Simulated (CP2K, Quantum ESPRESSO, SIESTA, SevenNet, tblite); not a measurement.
**Binding in phosphorene, 3 layers, N on P sites (72 atoms), from plane waves to learned potentials**

Aim: the interaction energy between the parts of phosphorene, 3 layers, N on P sites (72 atoms) at a plane-wave level, and what other programs and methods make of it.

The results are calculated values.

## 1. The cell

The cell holds 72 atoms (48 P and 24 N), with edges of 10.34, 9.10 and 29.18 Å. Recipe: 3 layers of phosphorene (a = 3.314 Å), 3 x 2 cells, biaxial strain +4 %, every second layer slid by 0.500 of a1; facing planes 3.38, 3.4 Å apart; 16 Å of vacuum; 24 of 72 P replaced by N at random; displaced by a Gaussian of 0.02 Å. Regions: layer 1, 24 atoms; layer 2, 24 atoms; layer 3, 24 atoms.

## 2. The reference input

Quantum ESPRESSO 7.5: Kohn-Sham DFT, PBE+D3(BJ), SSSP efficiency 1.3.0 pseudopotentials, plane waves. Its input, pw.in, for the unchanged cell:

```
&control
  calculation = 'scf'
  pseudo_dir = './pseudo'
  outdir = './tmp'
  disk_io = 'none'
  tprnfor = .true.
/
&system
  ibrav = 0
  nat = 72
  ntyp = 2
  ecutwfc = 60
  ecutrho = 480
  nosym = .true.
  occupations = 'smearing'
  smearing = 'fd'
  degauss = 0.003675
  vdw_corr = 'dft-d3'
  dftd3_version = 4
  dftd3_threebody = .false.
/
&electrons
  conv_thr = 3.6e-07
  electron_maxstep = 100
  mixing_beta = 0.2
  mixing_mode = 'local-TF'
  diagonalization = 'david'
/
ATOMIC_SPECIES
P 30.974 P.upf
N 14.007 N.upf
CELL_PARAMETERS angstrom
10.33970 0.00000 0.00000
0.00000 9.10210 0.00000
0.00000 0.00000 29.17600
ATOMIC_POSITIONS crystal
P 0.99531 0.04017 0.34694
P 0.00117 0.95503 0.27473
N 0.16978 0.20715 0.34772
P 0.16820 0.29216 0.27355
[... 66 atom lines left out ...]
P 0.83416 0.71208 0.72554
N 0.83372 0.79139 0.65368
K_POINTS gamma
```

```console
$ OMP_NUM_THREADS=1 mpirun -np 4 pw.x -in pw.in > output.txt
```

Elapsed: 11 min, on 4 MPI ranks of Arm Neoverse V2, shared host; peak memory 10 GiB; 44 min of CPU time.

It converged with an r.m.s. force component of 1.5 eV/Å.

## 3. The levels

Every level solves the same cells as single points, and levels with atom-centred bases add cells with ghost atoms. CPU time is summed over a level's finished runs, on a host shared with the other runs, so it is rough; the force column is the median over cells of the r.m.s. difference of force components from the reference.

| level | basis or training data | k-points | runs finished | CPU time | peak memory (GiB) | force difference (meV/Å) |
| --- | --- | --- | --- | --- | --- | --- |
| QE, PBE+D3(BJ) | plane waves, SSSP efficiency, 60/480 Ry | Γ | 3 of 3 | 1.5 h | 10 | reference |
| CP2K double zeta, PBE+D3(BJ) | DZVP-UZH, GTH-PBE potentials, 600 Ry | Γ | 5 of 5 | - | - | 57 |
| CP2K double zeta, LDA | DZVP-MOLOPT-SR, GTH-PADE potentials, 600 Ry | Γ | 5 of 5 | - | - | 117 |
| tblite GFN1-xTB | tight binding with its own dispersion term | Γ | 3 of 3 | - | - | 622 |
| SevenNet 0 | trained on PBE(+U) plane-wave data | - | 3 of 3 | - | - | 437 |
| SevenNet l3i5 | trained on PBE(+U) plane-wave data | - | 3 of 3 | - | - | 595 |

The reference's own r.m.s. force component runs from 1504 to 1680 meV/Å over these cells.

## 4. Interaction energy

Whole cell less its two parts, each frozen at its place in the whole and solved in the same cell at the same level, so that each level's energy zero cancels. The face is 94.11 Å²; the nearest atoms of the two parts stand 3.83 Å apart. Counterpoise: each part solved again with the other's basis functions left in place, without its atoms.

| level | interaction (eV) | per area (meV/Å²) | with counterpoise (meV/Å²) | pairwise dispersion term (meV/Å²) | the rest (meV/Å²) | net force on the upper part, outwards (eV/Å) |
| --- | --- | --- | --- | --- | --- | --- |
| QE, PBE+D3(BJ) | -1.704 | -18.1 | - | -13.9 | -4.2 | -1.33 |
| CP2K double zeta, PBE+D3(BJ) | -1.845 | -19.6 | -17.9 | -13.8 | -5.8 | -1.44 |
| CP2K double zeta, LDA | -1.393 | -14.8 | -14.1 | - | - | -1.73 |
| tblite GFN1-xTB | -1.779 | -18.9 | - | - | - | -1.71 |
| SevenNet 0 | -0.312 | -3.3 | - | - | - | 0.43 |
| SevenNet l3i5 | 0.571 | 6.1 | - | - | - | 0.75 |

The rest is the uncorrected interaction less the dispersion term. Worked for the reference: -15687.3351 eV for the whole, less -10377.2708 and -5308.3606 eV for the parts, leaves -1.7037 eV; over 94.11 Å² that is -18.1 meV/Å², or -0.29 J/m².

## 5. Gaps

Highest filled to lowest empty Kohn-Sham level on the runs' k-points, in eV; a dash marks partly filled levels or a spacing under 0.15 eV.

| level | whole | lower part | upper part |
| --- | --- | --- | --- |
| QE, PBE+D3(BJ) | 0.43 | 0.48 | 0.81 |
| CP2K double zeta, PBE+D3(BJ) | 0.44 | 0.49 | 0.81 |
| CP2K double zeta, LDA | 0.38 | 0.43 | 0.76 |

## 6. Findings

With plane waves (PBE+D3(BJ)) the parts bind by 18.1 meV/Å² at this geometry: the dispersion term gives -13.9 and the rest -4.2 meV/Å². The reference's net force on the upper part is 1.3 eV/Å towards the lower one, so its minimum lies at another spacing. CP2K double zeta, PBE+D3(BJ) gives -19.6 meV/Å²; counterpoise takes 1.7 off the binding and leaves -17.9, closer to the reference, which lies between the two.

CP2K double zeta, PBE+D3(BJ) shares the reference's dispersion term within 1 meV/Å², so agreement with it tests only the rest. The net force on the upper part has the other sign in SevenNet 0 and SevenNet l3i5. Other functionals: CP2K double zeta, LDA -14.8 (-14.1 with counterpoise) meV/Å². The learned potentials give -3.3 (SevenNet 0) and 6.1 (SevenNet l3i5) meV/Å². They carry no dispersion term, so the fair yardstick is the reference without it, -4.2 meV/Å². SevenNet l3i5 lies over 10 meV/Å² from it. tblite GFN1-xTB gives -18.9 meV/Å², 1.0 times the reference. The gap of the whole cell runs from 0.38 to 0.44 eV over the DFT levels.

Caveats: The parts are frozen, so their deformation isn't counted. Without counterpoise, atom-centred bases tend to overbind, since each part borrows the other's functions; counterpoise can overcorrect a small basis. The parts also feel their periodic images across the vacuum, and no dipole correction is made. No level relaxed the geometry, so these aren't equilibrium binding energies. The reference samples only Γ, in a cell whose shortest periodic width is 9 Å. The reference isn't exact: its cutoffs and mesh weren't converged further here. The learned potentials mimic data converged in k, so the sampling error of the reference's coarse mesh counts against them here, while programs on the same mesh share it. Where levels are smeared, the DFT runs use Fermi–Dirac occupations at 580 K (0.05 eV), and energies are free energies.

[Logs are printed without paths, hosts, clocks, repeated set-up lines and the standing remarks that a program may print on its own settings, such as how far it seeks lower states.]

[Hosts, paths, dates, database ids (printed as entryN), source tags and the programs' standing remarks are cut or masked in the printed files.]
